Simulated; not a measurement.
## The H-SiC-H chair bilayer (AA) between two gates

The cell holds 8 atoms: 4 H, 2 C and 2 Si. Its edges and angles: a = 3.109 Å, b = 3.109 Å, c = 46.511 Å, α = 90.0°, β = 90.0°, γ = 120.0°. Regions: layer 1: H-SiC-H chair, 4 atoms (2 H, 1 C and 1 Si); layer 2: H-SiC-H chair, 4 atoms (2 H, 1 C and 1 Si). Vacuum lies along c.

```xyz
8
Lattice="3.1089 0.0000 0.0000 -1.5544 2.6924 0.0000 0.0000 0.0000 46.5106" Properties=species:S:1:pos:R:3
H     1.5544    0.8975   19.2500
C     1.5544    0.8975   20.3562
Si    0.0000    1.7949   20.9335
H     0.0000    1.7949   22.4273
H     1.5544    0.8975   24.0841
C     1.5544    0.8975   25.1890
Si    0.0000    1.7949   25.7648
H     0.0000    1.7949   27.2606
```

| Property | Result |
| --- | --- |
| method | plane-wave DFT, PBE-D3(BJ), built-in PAW (and 1 further level or step) |
| program | unnamed code |
| settings of one run | cutoff 420 eV, 30×30×1 k-mesh, smearing width 0.05 eV, 2 layers, stack H-SiC-H chair bilayer (AA), gates two, opposite, displacement field 0, distance from the layer to a gate 4 Å |
| cost | 8 runs, 14 min in all on 2 threads of Arm Neoverse N1, shared host (the runs of this entry) |
| notes | The program’s warnings: xc potential rough in thin density. |
| gap with uncharged gates | 2.39 eV |
| electrostatic distance between the gates | 9.34 Å |
| geometric distance between the gates | 16.0 Å |
| gap at 4.34 V/nm | 1.76 eV |

The gap goes from 2.39 to 1.76 eV at 4.3 V/nm. The layers screen the field: the voltage is that of a vacuum gap 6.7 Å narrower than the real distance.

[Logs are printed without paths, hosts, clocks, repeated set-up lines and the standing remarks that a program may print on its own settings, such as how far it seeks lower states.]

[Hosts, paths, dates, database ids (printed as entryN), source tags and the programs' standing remarks are cut or masked in the printed files.]

[Maps of the electrostatic potential energy from the program leave out the sawtooth potential of an applied field or a dipole correction, so their vacuum need not be flat; planar profiles and work functions include it.]
